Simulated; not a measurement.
```cif
data_znbr2
_symmetry_space_group_name_H-M 'P 1'
_symmetry_Int_Tables_number 1
_cell_length_a 3.7439
_cell_length_b 3.7439
_cell_length_c 52.0905
_cell_angle_alpha 90.000
_cell_angle_beta 90.000
_cell_angle_gamma 120.000
_cell_volume 632.31
loop_
_atom_site_label
_atom_site_type_symbol
_atom_site_fract_x
_atom_site_fract_y
_atom_site_fract_z
_atom_site_occupancy
Br1 Br 0.66667 0.33333 0.17278 1
Zn2 Zn 0.00000 0.00000 0.20143 1
Br3 Br 0.33333 0.66667 0.22997 1
Br4 Br 0.66667 0.33333 0.29243 1
Zn5 Zn 0.00000 0.00000 0.32097 1
Br6 Br 0.33333 0.66667 0.34950 1
Br7 Br 0.66667 0.33333 0.41179 1
Zn8 Zn 0.00000 0.00000 0.44032 1
Br9 Br 0.33333 0.66667 0.46885 1
Br10 Br 0.66667 0.33333 0.53115 1
Zn11 Zn 0.00000 0.00000 0.55968 1
Br12 Br 0.33333 0.66667 0.58821 1
Br13 Br 0.66667 0.33333 0.65050 1
Zn14 Zn 0.00000 0.00000 0.67903 1
Br15 Br 0.33333 0.66667 0.70757 1
Br16 Br 0.66667 0.33333 0.77003 1
Zn17 Zn 0.00000 0.00000 0.79857 1
Br18 Br 0.33333 0.66667 0.82722 1
_calc_subject '6-layer 1T-ZnBr2 (AA) in a perpendicular field'
_calc_method 'plane-wave DFT, PBE-D3(BJ), built-in PAW (and 1 further level or step)'
_calc_program 'unnamed code'
_calc_settings_of_one_run 'cutoff 420 eV, 18×18×1 k-mesh, Fermi-Dirac occupations, smearing width 0.02585 eV, 6 layers, stack 6-layer 1T-ZnBr2 (AA), PAW set soft 2'
_calc_cost '6 runs, 30 min in all on 4 threads of Arm Neoverse V1, shared host (the runs of this entry)'
_calc_notes 'The program’s warnings: xc potential rough in thin density. Semilocal functionals give gaps that are too small, and excitons are not included. Spin-orbit coupling is left out.'
_calc_gap_without_field '3.22 eV'
_calc_ionisation_energy_upper_face '6.96 eV'
_calc_electron_affinity_upper_face '3.73 eV'
_calc_equivalent_conductor_thickness_atoms_held '27.5 Å'
```

[Logs are printed without paths, hosts, clocks, repeated set-up lines and the standing remarks that a program may print on its own settings, such as how far it seeks lower states.]

[Hosts, paths, dates, database ids (printed as entryN), source tags and the programs' standing remarks are cut or masked in the printed files.]

[Maps of the electrostatic potential energy from the program leave out the sawtooth potential of an applied field or a dipole correction, so their vacuum need not be flat; planar profiles and work functions include it.]
